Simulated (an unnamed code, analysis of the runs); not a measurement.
# Scatterers in a linear Si chain, part 3 of 3

Aim: how strongly do single defects scatter electrons in this chain?

unnamed code; DFT PBE, plane waves, PAW; relaxation of a chain's period (the session's first sound run).

So far. Step 4 (Relaxation of the scattering region, 15 atoms): The largest force component on a free atom ends at 0.020 eV/Å, under the limit of 0.03. Ba ends nearest to Si at 3.18 Å and Si at 3.19 Å. Step 5 (The open system): The conductance is 0.508 G₀, with 3 channels a spin open in the lead. The lead's Hamiltonian steps by 28.8 meV, which the program calls too much for a lead.

**6. Conductance and thermopower from T(E)**

This step: Landauer integrals over the computed T(E), interpolated linearly between its energies (analysis of the runs above).

Conductance and thermopower are moments of T(E) over the thermal window; sliding the window along E stands for a gate that leaves T(E) rigid.

Numbers from this step:

```
conductance at 300 K, interpolated from T(E) : 0.5078 G₀
thermopower at 300 K                         : -1.689 μV/K
Lorenz number over L0                        : 1.010
```

T(E) held rigid; rough near sharp steps of T(E). Table of conductance at 300 K by shift of the leads' level:

shift of the leads' level (eV), log10 conductance at 300 K (G₀) and a bar from the least value:
```
    -1.30       -1.7 
    -1.20       -1.2 ########
    -1.10       -1.2 ########
    -1.00       -1.1 #########
    -0.90       -0.9 ###########
    -0.80       -0.8 #############
    -0.70       -0.7 ###############
    -0.60       -0.6 ################
    -0.50       -0.5 ##################
    -0.40       -0.4 ###################
    -0.30       -0.4 ####################
    -0.20       -0.3 #####################
    -0.10       -0.3 #####################
     0.00       -0.3 #####################
     0.10       -0.3 #####################
     0.25       -0.1 ########################
     0.35       -0.2 ######################
     0.45       -0.2 ######################
     0.55       -0.2 #######################
     0.65       -0.1 #########################
     0.75        0.0 ##########################
     0.85        0.1 ###########################
     0.95        0.2 ############################
     1.05        0.2 #############################
     1.15        0.2 #############################
     1.25        0.3 ##############################
     1.35        0.3 ##############################
     1.45        0.3 ##############################
     1.55        0.3 ##############################
     1.65        0.3 ##############################
```

T(E) held rigid; rough near sharp steps of T(E). Table of thermopower at 300 K by shift of the leads' level:

shift of the leads' level (eV), thermopower at 300 K (μV/K) and a bar from the least value:
```
    -1.30       -146 
    -1.15          2 ##############################
    -1.00        -24 #########################
    -0.90        -22 #########################
    -0.75        -16 ##########################
    -0.60        -16 ##########################
    -0.45        -15 ###########################
    -0.30         -9 ############################
    -0.20         -5 #############################
    -0.05         -1 #############################
     0.10         -7 ############################
     0.25        -13 ###########################
     0.40          0 ##############################
     0.55        -16 ##########################
     0.65        -16 ##########################
     0.80        -13 ###########################
     0.95         -8 ############################
     1.10         -4 #############################
     1.25         -2 #############################
     1.35         -1 #############################
     1.50         -1 #############################
     1.65         -1 #############################
```

The two levels move by half the bias each and T(E) is held rigid. Table of current from the zero-bias T(E) by bias:

```tsv
bias (V)	current from the zero-bias T(E) (μA)
0.000	0
0.100	3.94
0.200	7.91
0.300	11.9
0.400	16.2
0.500	20.8
0.600	25.5
0.700	29.8
0.800	33.4
0.900	36.9
1.000	40.5
1.100	44.2
1.200	48.1
1.300	52.2
1.400	56.6
1.500	61.3
1.600	66.3
1.700	71.7
1.800	77.4
1.900	83.4
2.000	89.7
```

By hand, Mott's formula: S = −(π²k²T/3e) d ln T/dE, and π²k²T/3e = 7.33 μV/K × eV at 300 K. The computed T is 0.503 at -0.075 eV and 0.514 at +0.065 eV, so d ln T/dE ≈ 0.165 per eV and S ≈ -1.21 μV/K, against -1.69 from the integrals.

The thermopower is -1.69 μV/K. The Lorenz ratio is 1.01, where the Wiedemann-Franz law gives 1. Moving the level by up to 0.1 eV either way gives -7.1 to -1.2 μV/K.

**7. Relaxation of the scattering region, 16 atoms**

This step: DFT PBE, plane waves, PAW; relaxation of a junction in a chain, ends held (unnamed code).

System of this step: linear Si chain, O placed at the side, top site. The cell holds 16 atoms: 15 Si and 1 O. Cell: a = 7.500 Å, b = 7.500 Å, c = 33.365 Å, α = 90.0°, β = 90.0°, γ = 90.0°. Regions: held atoms, 7 atoms (7 Si); free atoms, 9 atoms (8 Si and 1 O). Vacuum lies along a and b. The structure's axis is c.

9 atoms at the defect are free to relax, while 7 stay where the perfect chain has them, so that the ends still repeat as a lead.

Contents of input.yaml:

```yaml
crystal:
  lattice:
    - [7.5, 0.0, 0.0]
    - [0.0, 7.5, 0.0]
    - [0.0, 0.0, 33.3653665501]
  atoms:
    - { symbol: Si, position: [0.5, 0.5, 0.0] }
    - { symbol: Si, position: [0.5, 0.5, 0.066666667] }
    - { symbol: Si, position: [0.5, 0.5, 0.133333333] }
    - { symbol: Si, position: [0.5, 0.5, 0.2] }
    - { symbol: Si, position: [0.5, 0.5, 0.266666667] }
    - { symbol: Si, position: [0.5, 0.5, 0.333333333] }
    - { symbol: Si, position: [0.5, 0.5, 0.4] }
    - { symbol: Si, position: [0.5, 0.5, 0.466666667] }
    - { symbol: Si, position: [0.5, 0.5, 0.533333333] }
    - { symbol: Si, position: [0.5, 0.5, 0.6] }
    - { symbol: Si, position: [0.5, 0.5, 0.666666667] }
    - { symbol: Si, position: [0.5, 0.5, 0.733333333] }
    - { symbol: Si, position: [0.5, 0.5, 0.8] }
    - { symbol: Si, position: [0.5, 0.5, 0.866666667] }
    - { symbol: Si, position: [0.5, 0.5, 0.933333333] }
    - { symbol: O, position: [0.5, 0.72892, 0.466666667], spin: 0.3 }
magnetization:
  spin_polarized: true
kpoints:
  mp_grid: { grid: [1, 1, 2] }
scf:
  occupations: { method: fermi_dirac, width: 0.05 }
hamiltonian:
  xc: pbe
relax:
  constraints: [{ sites: [0, 1, 2, 3, 12, 13, 14] }]
  f_tol: 0.03
  max_steps: 40
```

Launch:

```bash
$ dft run input.yaml --threads 4 --pin off --max-ram 8192MiB --backend cpu --events-out ev --progress --plain --runs-dir out
```

Numbers of over 12 decimals in the logs are rounded to 6 here.

The program printed:

```text
Warning: crystal.symmetry: narrowed to the stabiliser of the relax constraints — unitary ops 4 → 2; lowered at sites 3, 11 (the operations that carried what is held of a site onto what its image site leaves free; the constrained walk keeps no symmetry that its constraints do not admit)
Engine: dft, x86_64-unknown-linux-gnu
Pseudopotentials: kind: paw
Pseudopotential: Si, paw, valence charge 4, recommended cutoff 420 eV (normal), Si.paw
Pseudopotential: O, paw, valence charge 6, recommended cutoff 420 eV (normal), O.paw
Functional definition: PBE
  parameter kappa = 0.804
  parameter beta = 0.066725
  exchange = pbe_x(kappa = kappa, mu = beta*pi^2/3)
  correlation = pbe_c(beta = beta)
Crystal: 16 atoms, lattice volume = 1876.802 Å³
Basis set: ecut = 420 eV, 36719 PW (Γ), exchange–correlation on 108×108×450 points (8 copies of the dense FFT grid, shifted against one another)
Bands: 50, of which v1, the nominal top of the filled ones, is band 33 counted from 1 (32 counted from 0)
Symmetry: 2 space group operations
k-points: 2
Non-local potential: Si, projectors of the file, l = 0: 2, l = 1: 2, l = 2: 2
Non-local potential: O, projectors of the file, l = 0: 2, l = 1: 2, l = 2: 1
PAW form: soft (Blöchl's): semilocal exchange-correlation on the pseudo side does not see the compensation charge
PAW one-centre angular grid: Si, 110 points (default); XC on 64 Gauss nodes
PAW one-centre angular grid: O, 110 points (default); XC on 64 Gauss nodes
Initial density: superposition of atomic densities (neutral atoms: chi_scale 0, normalization atom)
Starting moments: Σ|m| = 0.3 μB on 1 of 16 sites
Initial wavefunctions: pseudopotential atomic-orbital guess
Functional: x = pbe(κ = 0.804, μ = 0.219515), c = pbe(β = 0.066725)
SCF iter   1: F=—  HF=-10077.890544 eV  |F-HF|=—  |Δ(HF+E_count)|=         —  Δρ=1.37e-2 (↑1.07e-2 ↓1.37e-2)  dr2=1.74e1  dr2_m=5.82e-2  M=0.044 μB ∫|m|=0.096 μB  β_m=0.30  ethr=3.10e-3  ⟨swp⟩=8.5  Hψ=1086  notcnv=0  defer=2
preconditioner: auto → LDOS  [metal: Δε(μ)=0.024 eV  Ē_g=5.991 eV  σ=0.050 eV  W_gap=0.12  n_scr=112 (ndim 8)  ℏωp=6.9 eV  f_vac=0.517  D(μ)=17.47/eV (n_scr^D=76)]
spin=Collinear: LDOS preconditioning applied to the charge; magnetization (m = ρ↑ − ρ↓) channel mixes plain (no charge-response kernel on spin).
SCF iter   2: F=—  HF=-10075.463388 eV  |F-HF|=—  |Δ(HF+E_count)|=    2.43e0  Δρ=9.28e-3 (↑7.26e-3 ↓9.28e-3)  dr2=8.68e0  dr2_m=2.62e-2  M=0.056 μB ∫|m|=0.101 μB  β_m=0.30  ethr=3.10e-3  ⟨swp⟩=2.8  Hψ=429  notcnv=0  defer=10
SCF iter   3: F=—  HF=-10073.451129 eV  |F-HF|=—  |Δ(HF+E_count)|=    2.01e0  Δρ=4.26e-3 (↑4.26e-3 ↓3.44e-3)  dr2=2.53e0  dr2_m=4.86e-3  M=0.119 μB ∫|m|=0.183 μB  β_m=0.30  ethr=3.10e-3  ⟨swp⟩=3.0  Hψ=506  notcnv=0  defer=12
[...]
Absolute magnetization: 0.0002 μB (∫|ρ↑−ρ↓|, with the PAW one-centre terms)
Spin contamination: 0.0000 ħ² per cell (⟨S²⟩ above its minimum at these occupations)
Per-site moments (μB) at R_I (Å): [(-6.811474506175214e-6, 0.917548), (7.76216343483911e-6, 0.917548), (-1.1900494397926071e-5, 0.917548), (1.9994588457983694e-6, 0.917548), (-9.654779834714486e-7, 0.946769), (-1.3253014135442356e-6, 0.947559), (1.2754039201746564e-6, 0.946769), (6.891735143831085e-8, 0.631855), (9.84482746421447e-7, 0.915911), (7.988586012520219e-8, 0.962575), (2.3635563990958185e-7, 0.915911), (2.7590596355457562e-6, 0.972889), (-3.213816275846672e-7, 0.917548), (2.8134074384298147e-6, 0.917548), (4.686319460914443e-6, 0.917548), (-7.097506362070955e-7, 0.631855)]
Free energy (F): -10081.583646 eV
Harris-Foulkes:  -10081.583646 eV  (|F-HF|=1.54e-9)
Internal energy: -10081.507114 eV  (E = F + TS)
E sigma→0 (E₀):  -10081.545380 eV
Entropy (-TS):   -0.076533 eV (-4.783 meV/atom)
Fermi energy:    -3.161866 eV
--- Per-component energies (eV) ---
  E_band       = -502.005025
  E_kinetic    = 728.367138
  E_local      = -4270.641322  (includes V_loc(G=0)·N_el)
  E_nonlocal   = 445.554806
  E_hartree    = 1706.458003
  E_xc         = -873.389872
  E_vxc        = -754.377214  (∫ρ·V_xc dr)
  E_paw        = -7840.643044  (= ΣΔE_a)
  E_vpaw       = -63.826828  (= ΣTr[D̂ρ^β])
  E_aug_tail   = 0.002500  (compensation charges beyond the density's cutoff)
  E_ewald      = 22.784676
  E_smearing   = -0.076533  (= −TS)
  E_closure    = -0.000000  (closes the sum)
  Σ components = -10081.583646   (vs F -10081.583646, Δ=0.00e0)
--- Forces (eV/Å), atoms counted from 1 ---
  atom   1  Si     0.00000000    -0.06936356    -0.57756232
  atom   2  Si     0.00000000     0.04479375     1.15813740
  atom   3  Si     0.00000000     0.04441857    -0.35455520
  atom   4  Si     0.00000000     0.01382797    -0.05901847
  atom   5  Si     0.00000000    -0.02756695     0.01408640
  atom   6  Si     0.00000000     0.00941429     0.01382054
  atom   7  Si     0.00000000    -0.01869203     0.01921224
  atom   8  Si     0.00000000     0.00760222     0.01017558
[...]
atom  13  Si     0.00000000    -0.50495199    -1.10426870
  atom  14  Si     0.00000000     0.65384450    -1.18892635
  atom  15  Si     0.00000000    -0.04785877     0.80485971
  atom  16  O      0.00000000    -0.01396920    -0.05588857
  max |Σ_I F_I| component: 2.46e-5 eV/Å
--- Band table (eV) ---
  k-point 0 ↑: bands = [... 29 lower, -3.8446, -3.5851, -3.3760, -3.2702, -3.0606, -2.5068, -2.4008, -2.2134, ... 13 higher]
  k-point 1 ↑: bands = [... 29 lower, -3.8446, -3.5851, -3.3761, -3.2702, -3.0606, -2.5067, -2.4008, -2.2130, ... 13 higher]
  k-point 0 ↓: bands = [... 29 lower, -3.8446, -3.5851, -3.3760, -3.2702, -3.0606, -2.5068, -2.4008, -2.2134, ... 13 higher]
  k-point 1 ↓: bands = [... 29 lower, -3.8446, -3.5851, -3.3761, -3.2702, -3.0606, -2.5067, -2.4008, -2.2130, ... 13 higher]
End of that report.
Error: geometry relaxation did not converge after 40 steps: max|allowed force component| = 5.37e-1 eV/Å (threshold 3.0e-2). Raise `relax.max_steps` over both its present limit and 40, loosen `relax.f_tol`, or start from a geometry closer to equilibrium. Where this run's directory can be resumed (`checkpoint.write`), a resume goes on for up to `relax.max_steps` more
[key lines of the parts left out:]
The SCF converged. Along the directions that its mixing steps explored, a Ritz value of the dielectric operator 1 − χ₀K read negative at each of the l
Magnetization: 0.0000 μB (33.0000 up, 33.0000 down)
```

The job ended after 16 min (4 threads of Intel Xeon Platinum 8375C at 2.90GHz (Ice Lake), shared host; peak memory 2.8 GiB).

The run stopped without converging, so none of its numbers is a property of the system.

The program's message: “Error: geometry relaxation did not converge after 40 steps: max|allowed force component| = 5.37e-1 eV/Å (threshold 3.0e-2). Raise `relax.max_steps` over both its present limit and 40, loosen `relax.f_ …”

**8. Summary of results**

* conductance of the perfect wire: 3.00 G₀
* conductance, one Si replaced by Ba: 0.508 G₀
* thermopower, one Si replaced by Ba: -1.69 μV/K

What this shows: Summed over the computed window, 31 % of the lead's open channels pass the defect; the conductance at 300 K is 0.508 G₀. With one Si replaced by Ba, 17 % of the conductance of that run's own lead (3.00 G₀) is left, so it blocks most of the current. Transport is coherent and elastic here: the atoms are frozen, so scattering by vibrations plays no part. The free region is short: held atoms still bear up to 0.5 eV/Å after a relaxation, and in that cell it isn't centred on the defect. Spin-orbit coupling is left out, which matters for the bands of heavy atoms. In 1 run the program finds the step of the lead's Hamiltonian too large, so longer leads may change the transmission. The lead's cell of one atom keeps the chain straight and evenly spaced; a zigzag or dimerised form may lie lower.

[Logs are printed without paths, hosts, clocks, repeated set-up lines and the standing remarks that a program may print on its own settings, such as how far it seeks lower states.]

[Hosts, paths, dates, database ids (printed as entryN), source tags and the programs' standing remarks are cut or masked in the printed files.]
